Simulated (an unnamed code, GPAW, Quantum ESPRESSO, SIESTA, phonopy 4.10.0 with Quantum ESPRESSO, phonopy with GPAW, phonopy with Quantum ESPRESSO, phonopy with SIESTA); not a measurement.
**CaZr3 (Pm-3m): zone-centre modes from displaced atoms**

Aim: the zone-centre modes of CaZr3 (Pm-3m) from the forces on displaced atoms, in more than one program.

Calculated with Quantum ESPRESSO 7.5; DFT LDA, plane waves, GBRV ultrasoft pseudopotentials (first level).

The structure was built from a prototype and need not be the compound's stable phase.

## 1. The structure

The structure is cubic, space group Pm-3m (No. 221). Conventional cell: a = 4.754 Å, b = 4.754 Å, c = 4.754 Å, α = 90.00°, β = 90.00°, γ = 90.00°. Ca has 12 Zr at 3.36 Å nearest. Zr has 4 Ca at 3.36 Å and 8 Zr at 3.36 Å nearest. Farther neighbours are not listed.

## 2. A probe with smearing

A cheap run with smearing and empty bands tells whether the crystal has a gap, which sets the smearing width and the k meshes later on.

This step: DFT LDA, scalar-relativistic, plane waves, PAW; PAW set soft_1 (unnamed code).

input.yaml

```yaml
crystal:
  lattice:
    - [4.75372192, 0.0, 0.0]
    - [0.0, 4.75372192, 0.0]
    - [0.0, 0.0, 4.75372192]
  atoms:
    - { symbol: Ca, position: [0.0, 0.0, 0.0] }
    - { symbol: Zr, position: [0.0, 0.5, 0.5] }
    - { symbol: Zr, position: [0.5, 0.0, 0.5] }
    - { symbol: Zr, position: [0.5, 0.5, 0.0] }
kpoints:
  mp_grid: { grid: [4, 4, 4] }
hamiltonian:
  xc: lda
  pseudopotentials: { kind: paw, paw: { folder: soft_1 }, xc_functional: pbe }
scf:
  occupations: { method: gaussian, width: 0.1 }
output:
  forces: true
  stress: true
  eigenvalues: true
```

Command:

```bash
$ dft run input.yaml --threads 4 --pin off --max-ram 9216MiB --backend cpu --events-out ev --progress --plain --runs-dir out
```

Numbers of over 12 decimals in the logs are rounded to 6 here.

What it wrote:

```text
Engine: dft, x86_64-unknown-linux-gnu
Pseudopotentials: kind: paw
Pseudopotential: Ca, paw, valence charge 10, recommended cutoff 420 eV (normal), soft_1/Ca.paw
Pseudopotential: Zr, paw, valence charge 12, recommended cutoff 420 eV (normal), soft_1/Zr.paw
Functional definition: SPW92
  exchange = slater_x
  correlation = pw_c
Crystal: 4 atoms, lattice volume = 107.424 Å³
Basis set: ecut = 420 eV, 2103 PW (Γ)
Bands: 28, of which v1, the nominal top of the filled ones, is band 23 counted from 1 (22 counted from 0)
Symmetry: 48 space group operations
Space group: Pm-3m (ITA 221), of the structure as read, at distance tolerance 4.8e-5 Å
k-points: 10 of 64
Non-local potential: Ca, projectors of the file, l = 0: 3, l = 1: 2, l = 2: 2
Non-local potential: Zr, projectors of the file, l = 0: 3, l = 1: 2, l = 2: 2, l = 3: 1
PAW form: soft (Blöchl's): semilocal exchange-correlation on the pseudo side does not see the compensation charge
[...]
Σ components = -14003.495603   (vs F -14003.495603, Δ=0.00e0)
--- Forces (eV/Å), atoms counted from 1 ---
  atom   1  Ca    -0.00000000     0.00000000    -0.00000000
  atom   2  Zr     0.00000000    -0.00000000    -0.00000000
  atom   3  Zr     0.00000000    -0.00000000    -0.00000000
  atom   4  Zr    -0.00000000     0.00000000    -0.00000000
  max |Σ_I F_I| component: 2.00e-29 eV/Å
--- Stress (GPa, compression-positive) ---
       -8.618514      -0.000000       0.000000
        0.000000      -8.618514      -0.000000
        0.000000      -0.000000      -8.618514
  P = ⅓ Tr σ = -8.6185 GPa (-86.185 kbar)
--- Band table (eV; the first three rows and the last of 10) ---
  k-point 0: bands = [... 19 lower, 8.5975, 9.2167, 9.2167, 9.2167, 12.0026, 12.0026, 12.0026, 13.0756, ... 1 higher]
  k-point 1: bands = [... 19 lower, 9.0870, 9.4683, 9.5483, 9.5483, 11.5069, 11.8194, 11.8194, 12.0723, ... 1 higher]
  k-point 2: bands = [... 19 lower, 9.8366, 9.8985, 10.2821, 10.2821, 10.7828, 10.7828, 10.8572, 11.6627, ... 1 higher]
  k-point 9: bands = [... 19 lower, 8.3898, 11.2746, 11.2746, 11.2746, 11.3754, 11.4751, 11.4751, 11.4751, ... 1 higher]
[key lines of the parts left out:]
SCF converged after 7 iterations
Free energy (F): -14003.495603 eV
Fermi energy:    10.650117 eV
```

The job ended after 0.95 s (4 threads of Intel Xeon at 2.70GHz, shared host; peak memory 0.38 GiB).

Worked out from the results:

```
pressure          : -8.619 GPa
volume per atom   : 26.86 Å³
gap on the k-mesh : 0 eV
```

No gap opens on this mesh, so smearing is kept; the start stands at -8.6 GPa.

## 3. Relaxing the cell, Quantum ESPRESSO LDA

A level has its own equilibrium cell, which is sought here; levels that aren't relaxed below take the first one's cell. Plane waves with GBRV ultrasoft potentials: the basis doesn't move with the atoms and converges with the cutoff.

This step: DFT LDA, plane waves, GBRV ultrasoft pseudopotentials (Quantum ESPRESSO 7.5).

relax.py

```python
import os
import numpy as np
from ase.io import read, write
from ase.calculators.espresso import Espresso, EspressoProfile
from ase.constraints import FixSymmetry
from ase.optimize import BFGS
from ase.filters import FrechetCellFilter

def calculator(label):
    return Espresso(profile=EspressoProfile(command='mpirun -n 4 pw.x -nk 4', pseudo_dir=os.path.abspath('pseudo')), directory=label,
                    pseudopotentials={'Ca': 'Ca.upf', 'Zr': 'Zr.upf'}, kpts=(10, 10, 10),
                    input_data=dict(ecutwfc=54.0, ecutrho=324.0, occupations='smearing', smearing='fd', degauss=0.00735, conv_thr=1e-10,
                                    mixing_beta=0.7, electron_maxstep=200, tprnfor=True, tstress=True, disk_io='none'))

atoms = read('POSCAR')
atoms.set_constraint(FixSymmetry(atoms, symprec=1e-3))
atoms.calc = calculator('relax')
opt = BFGS(FrechetCellFilter(atoms), trajectory='relax.traj')
if not opt.run(fmax=0.002, steps=80):
    raise RuntimeError('relaxation not converged')
print('cell', atoms.cell.cellpar().round(4), 'volume per atom', round(atoms.get_volume() / len(atoms), 4))
```

POSCAR

```
Ca Zr
 1.0000000000000000
     4.7537219200000003    0.0000000000000000    0.0000000000000000
     0.0000000000000000    4.7537219200000003    0.0000000000000000
     0.0000000000000000    0.0000000000000000    4.7537219200000003
 Ca  Zr 
   1   3
Direct
  0.0000000000000000  0.0000000000000000  0.0000000000000000
  0.0000000000000000  0.5000000000000000  0.5000000000000000
  0.5000000000000000  0.0000000000000000  0.5000000000000000
  0.5000000000000000  0.5000000000000000  0.0000000000000000
```

Command:

```bash
$ python relax.py
```

What it wrote:

```text
[clock times left out]
Step          Energy          fmax
BFGS:    0    -5070.638020        1.414558
BFGS:    1    -5070.719382        1.282167
BFGS:    2    -5071.059672        0.161858
BFGS:    3    -5071.064792        0.014113
BFGS:    4    -5071.064822        0.000128
cell [ 4.5267  4.5267  4.5267 90.     90.     90.    ] volume per atom 23.1892
```

Step by step:

```csv
step,energy less that of the first step (eV),volume (Å³)
1,0.0000,107.42
2,-0.0814,105.81
3,-0.4217,91.36
4,-0.4268,92.88
5,-0.4268,92.76
```

```csv
"conventional cell, symmetrised",before,after,change
a (Å),4.754,4.527,-4.8 %
b (Å),4.754,4.527,-4.8 %
c (Å),4.754,4.527,-4.8 %
volume (Å³/atom),26.86,23.19,-13.7 %
```

Final coordinates:

```
Ca Zr
1.0
     4.52670    0.00000    0.00000
     0.00000    4.52670    0.00000
     0.00000    0.00000    4.52670
Ca Zr
1 3
Direct
  0.00000 0.00000 0.00000
  0.00000 0.50000 0.50000
  0.50000 0.00000 0.50000
  0.50000 0.50000 0.00000
```

Worked out from the results:

| Item | Value |
| --- | --- |
| volume per atom | 23.19 Å³ |

The cutoff is raised for this step, since the stress converges more slowly than the forces and a low one would shrink the cell.

## 4. Forces on displaced atoms, Quantum ESPRESSO LDA (own cell)

At the zone centre all cells move alike, so single atoms of the unit cell are moved, by 0.02 Å along the few directions that symmetry leaves unlike.

forces.py

```python
import os
import numpy as np
from ase.io import read, write
from ase.calculators.espresso import Espresso, EspressoProfile
from glob import glob

def calculator(label):
    return Espresso(profile=EspressoProfile(command='mpirun -n 4 pw.x -nk 4', pseudo_dir=os.path.abspath('pseudo')), directory=label,
                    pseudopotentials={'Ca': 'Ca.upf', 'Zr': 'Zr.upf'}, kpts=(10, 10, 10),
                    input_data=dict(ecutwfc=40.0, ecutrho=240.0, occupations='smearing', smearing='fd', degauss=0.00735, conv_thr=1e-10,
                                    mixing_beta=0.7, electron_maxstep=200, tprnfor=True, tstress=False, disk_io='none'))

forces = []
for name in sorted(glob('POSCAR-*')):
    atoms = read(name, format='vasp')
    atoms.calc = calculator(name.replace('POSCAR', 'disp'))
    forces.append(atoms.get_forces())
    print(name, 'energy', round(atoms.get_potential_energy(), 6), 'eV  largest force', round(float(abs(forces[-1]).max()), 5), 'eV/A', flush=True)
np.save('forces.npy', np.array(forces))
```

POSCAR

```
Ca Zr
 1.0000000000000000
     4.5266998999999970    0.0000000000000000    0.0000000000000000
     0.0000000000000000    4.5266998999999970    0.0000000000000000
     0.0000000000000000    0.0000000000000000    4.5266998999999970
 Ca  Zr 
   1   3
Direct
  0.0000000000000000  0.0000000000000000  0.0000000000000000
  0.0000000000000000  0.5000000000000000  0.5000000000000000
  0.5000000000000000  0.0000000000000000  0.5000000000000000
  0.5000000000000000  0.5000000000000000  0.0000000000000000
```

displace.py

```python
import phonopy
from phonopy.interface.calculator import read_crystal_structure, write_supercells_with_displacements

cell, info = read_crystal_structure('POSCAR', interface_mode='vasp')
ph = phonopy.Phonopy(cell, supercell_matrix=[1, 1, 1], primitive_matrix='P')
ph.generate_displacements(distance=0.02)
write_supercells_with_displacements('vasp', ph.supercell, ph.supercells_with_displacements)
ph.save('phonopy_disp.yaml')
print(len(ph.supercells_with_displacements), 'displaced supercells of', len(ph.supercell), 'atoms')
```

Command:

```bash
$ python displace.py
$ python forces.py
```

What it wrote:

```text
POSCAR-001 energy -5071.060813 eV  largest force 0.11169 eV/A
POSCAR-002 energy -5071.061225 eV  largest force 0.07111 eV/A
```

The largest force components lie between 0.071 and 0.11 eV/Å. The forces are taken at 40 Ry, well under the cutoff of the relaxation, so they carry a larger basis error.

## 5. From forces to phonons, Quantum ESPRESSO LDA (own cell)

Forces over shifts give the constants, symmetry fills in the rest, and the drift of the forces is removed so that the acoustic modes vanish at Γ.

phonons.py

```python
import numpy as np
import phonopy

ph = phonopy.load('phonopy_disp.yaml', produce_fc=False, is_nac=False)
f = np.load('forces.npy')
ph.forces = f - f.mean(axis=1, keepdims=True)
ph.produce_force_constants()
ph.symmetrize_force_constants()
ph.run_qpoints([[0, 0, 0]])
print('THz', np.round(ph.qpoints.frequencies[0], 3))
ph.set_irreps([0, 0, 0], degeneracy_tolerance=0.05)
ph.show_irreps()
```

Command:

```bash
$ python phonons.py
```

What it wrote:

```text
THz [-0.    -0.    -0.     2.902  2.902  2.902  4.353  4.353  4.353  6.308
  6.308  6.308]

-------------------------------
  Irreducible representations
-------------------------------
q-point: [0. 0. 0.]
Point group: m-3m
Point group at q-point: m-3m

Original rotation matrices:

     1         2         3         4         5         6
 --------  --------  --------  --------  --------  --------
  1  0  0  -1  0  0   0 -1  0   0  1  0  -1  0  0   1  0  0
  0  1  0   0 -1  0   1  0  0  -1  0  0   0 -1  0   0  1  0
  0  0  1   0  0 -1   0  0  1   0  0 -1   0  0  1   0  0 -1

     7         8         9        10        11        12
 --------  --------  --------  --------  --------  --------
  0  1  0   0 -1  0   1  0  0  -1  0  0   0 -1  0   0  1  0
 -1  0  0   1  0  0   0 -1  0   0  1  0  -1  0  0   1  0  0
  0  0  1   0  0 -1   0  0 -1   0  0  1   0  0 -1   0  0  1

    13        14        15        16        17        18
 --------  --------  --------  --------  --------  --------
 -1  0  0   1  0  0   0  1  0   0 -1  0   0  0  1   0  0 -1
  0  1  0   0 -1  0   1  0  0  -1  0  0   1  0  0  -1  0  0
  0  0 -1   0  0  1   0  0 -1   0  0  1   0  1  0   0 -1  0

    19        20        21        22        23        24
 --------  --------  --------  --------  --------  --------
  0  0  1   0  0 -1   0  0  1   0  0 -1   0  0  1   0  0 -1
  0 -1  0   0  1  0  -1  0  0   1  0  0   0  1  0   0 -1  0
  1  0  0  -1  0  0   0 -1  0   0  1  0  -1  0  0   1  0  0

    25        26        27        28        29        30
 --------  --------  --------  --------  --------  --------
  0  0 -1   0  0  1   0  0 -1   0  0  1   0  0 -1   0  0  1
  1  0  0  -1  0  0   0 -1  0   0  1  0  -1  0  0   1  0  0
  0 -1  0   0  1  0  -1  0  0   1  0  0   0  1  0   0 -1  0

    31        32        33        34        35        36
 --------  --------  --------  --------  --------  --------
  0  0 -1   0  0  1   0  1  0   0 -1  0   1  0  0  -1  0  0
[...]
37        38        39        40        41        42
 --------  --------  --------  --------  --------  --------
[...]
43        44        45        46        47        48
 --------  --------  --------  --------  --------  --------
[...]
Transformation matrix:

 1.000  0.000  0.000
 0.000  1.000  0.000
 0.000  0.000  1.000

Rotation matrices after transformation matrix:

     E         i        C4        S4       C4^2       sgh
 --------  --------  --------  --------  --------  --------
[...]
C4        S4       C4^2       sgh       C2        sgd
 --------  --------  --------  --------  --------  --------
[...]
C4^2       sgh       C2        sgd       C3        S6
 --------  --------  --------  --------  --------  --------
[...]
C2        sgd       C3        S6        C4        S4
 --------  --------  --------  --------  --------  --------
[...]
C3        S6        C2        sgd       C3        S6
 --------  --------  --------  --------  --------  --------
[...]
C4        S4        C3        S6        C4        S4
 --------  --------  --------  --------  --------  --------
[...]
0  1  0   0 -1  0   0  0  1   0  0 -1   0  0  1   0  0 -1
  1  0  0  -1  0  0   1  0  0  -1  0  0   0 -1  0   0  1  0

    C3        S6        C2        sgd       C3        S6
 --------  --------  --------  --------  --------  --------
  0 -1  0   0  1  0  -1  0  0   1  0  0   0 -1  0   0  1  0
  0  0  1   0  0 -1   0  0  1   0  0 -1   0  0 -1   0  0  1
 -1  0  0   1  0  0   0  1  0   0 -1  0   1  0  0  -1  0  0

    C2        sgd       C3        S6        C4        S4
 --------  --------  --------  --------  --------  --------
 -1  0  0   1  0  0   0  1  0   0 -1  0   1  0  0  -1  0  0
  0  0 -1   0  0  1   0  0 -1   0  0  1   0  0 -1   0  0  1
  0 -1  0   0  1  0  -1  0  0   1  0  0   0  1  0   0 -1  0

Character table:

  1 (   0.000): T1u
    ( 3,   0.0) ( 3, 180.0) ( 1,   0.0) ( 1, 180.0) ( 1, 180.0) ( 1,   0.0)
    ( 1,   0.0) ( 1, 180.0) ( 1, 180.0) ( 1,   0.0) ( 1, 180.0) ( 1,   0.0)
    ( 1, 180.0) ( 1,   0.0) ( 1, 180.0) ( 1,   0.0) ( 0,   0.0) ( 0,   0.0)
    ( 1, 180.0) ( 1,   0.0) ( 0,   0.0) ( 0,   0.0) ( 1,   0.0) ( 1, 180.0)
    ( 0,   0.0) ( 0,   0.0) ( 1, 180.0) ( 1,   0.0) ( 0,   0.0) ( 0,   0.0)
    ( 1,   0.0) ( 1, 180.0) ( 0,   0.0) ( 0,   0.0) ( 1,   0.0) ( 1, 180.0)
    ( 0,   0.0) ( 0,   0.0) ( 1, 180.0) ( 1,   0.0) ( 0,   0.0) ( 0,   0.0)
    ( 1, 180.0) ( 1,   0.0) ( 0,   0.0) ( 0,   0.0) ( 1,   0.0) ( 1, 180.0)

  4 (   2.902): T1u
    ( 3,   0.0) ( 3, 180.0) ( 1,   0.0) ( 1, 180.0) ( 1, 180.0) ( 1,   0.0)
    ( 1,   0.0) ( 1, 180.0) ( 1, 180.0) ( 1,   0.0) ( 1, 180.0) ( 1,   0.0)
    ( 1, 180.0) ( 1,   0.0) ( 1, 180.0) ( 1,   0.0) ( 0,   0.0) ( 0,   0.0)
    ( 1, 180.0) ( 1,   0.0) ( 0,   0.0) ( 0,   0.0) ( 1,   0.0) ( 1, 180.0)
    ( 0,   0.0) ( 0,   0.0) ( 1, 180.0) ( 1,   0.0) ( 0,   0.0) ( 0,   0.0)
    ( 1,   0.0) ( 1, 180.0) ( 0,   0.0) ( 0,   0.0) ( 1,   0.0) ( 1, 180.0)
    ( 0,   0.0) ( 0,   0.0) ( 1, 180.0) ( 1,   0.0) ( 0,   0.0) ( 0,   0.0)
    ( 1, 180.0) ( 1,   0.0) ( 0,   0.0) ( 0,   0.0) ( 1,   0.0) ( 1, 180.0)

  7 (   4.353): T2u
[...]
10 (   6.308): T1u
    ( 3,   0.0) ( 3, 180.0) ( 1,   0.0) ( 1, 180.0) ( 1, 180.0) ( 1,   0.0)
    ( 1,   0.0) ( 1, 180.0) ( 1, 180.0) ( 1,   0.0) ( 1, 180.0) ( 1,   0.0)
    ( 1, 180.0) ( 1,   0.0) ( 1, 180.0) ( 1,   0.0) ( 0,   0.0) ( 0,   0.0)
    ( 1, 180.0) ( 1,   0.0) ( 0,   0.0) ( 0,   0.0) ( 1,   0.0) ( 1, 180.0)
    ( 0,   0.0) ( 0,   0.0) ( 1, 180.0) ( 1,   0.0) ( 0,   0.0) ( 0,   0.0)
    ( 1,   0.0) ( 1, 180.0) ( 0,   0.0) ( 0,   0.0) ( 1,   0.0) ( 1, 180.0)
    ( 0,   0.0) ( 0,   0.0) ( 1, 180.0) ( 1,   0.0) ( 0,   0.0) ( 0,   0.0)
    ( 1, 180.0) ( 1,   0.0) ( 0,   0.0) ( 0,   0.0) ( 1,   0.0) ( 1, 180.0)
```

Numbers from this step:

- highest optical zone-centre mode (no LO-TO term): 210.4 cm⁻¹
- lowest optical zone-centre mode: 96.8 cm⁻¹

No LO-TO term; unit eigenvectors of the mass-weighted matrix. Modes at Γ, with each element's share of the kinetic energy:

```csv
mode,frequency (cm⁻¹),symmetry,Ca %,Zr %
1,0.0,T1u,13,87
2,0.0,T1u,13,87
3,0.0,T1u,13,87
4,96.8,T1u,2,98
5,96.8,T1u,2,98
6,96.8,T1u,2,98
7,145.2,T2u,0,100
8,145.2,T2u,0,100
9,145.2,T2u,0,100
10,210.4,T1u,85,15
11,210.4,T1u,85,15
12,210.4,T1u,85,15
```

Displacements in mode 6 (96.8 cm⁻¹), the largest set to 1:
```
Ca1  0.02 -0.05 -0.26
Zr2 -0.08 -0.09 -0.44
Zr3  0.04  0.19 -0.44
Zr4  0.04 -0.09  1.00
```

Displacements in mode 8 (145.2 cm⁻¹), the largest set to 1:
```
Ca1  0.00  0.00  0.00
Zr2  0.00  1.00  0.29
Zr3  0.04  0.00 -0.29
Zr4 -0.04 -1.00  0.00
```

The lowest optical mode at Γ lies at 97 cm⁻¹.

## 6. Displaced cells, GPAW LDA

Plane waves don't move with the atoms and converge with the cutoff; the PAW setups add fixed atomic parts.

This step: DFT LDA, scalar-relativistic, plane waves, GPAW PAW setups (GPAW 26.7.0).

forces.py

```python
import os
import numpy as np
from ase.io import read, write
from gpaw import GPAW, PW, FermiDirac
from glob import glob
from ase.parallel import parprint, world

def calculator(label):
    return GPAW(mode=PW(500), xc='LDA', kpts={'size': (10, 10, 10), 'gamma': True}, occupations=FermiDirac(0.1),
                convergence={'forces': 1e-4, 'density': 1e-7}, maxiter=200, txt=label + '.txt')

forces = []
for name in sorted(glob('POSCAR-*')):
    atoms = read(name, format='vasp')
    atoms.calc = calculator(name.replace('POSCAR', 'disp'))
    forces.append(atoms.get_forces())
    parprint(name, 'energy', round(atoms.get_potential_energy(), 6), 'eV  largest force', round(float(abs(forces[-1]).max()), 5), 'eV/A', flush=True)
if world.rank == 0:
    np.save('forces.npy', np.array(forces))
```

POSCAR is that of step 4.

displace.py is that of step 4.

Command:

```bash
$ python displace.py
$ mpirun -n 4 gpaw python forces.py
```

What it wrote:

```text
POSCAR-001 energy -25.671882 eV  largest force 0.1133 eV/A
POSCAR-002 energy -25.672334 eV  largest force 0.07137 eV/A
```

Numbers from this step:

```yaml
net_force_left_over_by_displaced_cell: 1.00e-5, 0 eV/Å
```

The largest force components lie between 0.071 and 0.11 eV/Å.

(Continued in part 2 of 2.)

[Host names and launcher messages were left out of these logs when they were recorded.]

[Logs are printed without paths, hosts, clocks, repeated set-up lines and the standing remarks that a program may print on its own settings, such as how far it seeks lower states.]

[Hosts, paths, dates, database ids (printed as entryN), source tags and the programs' standing remarks are cut or masked in the printed files.]
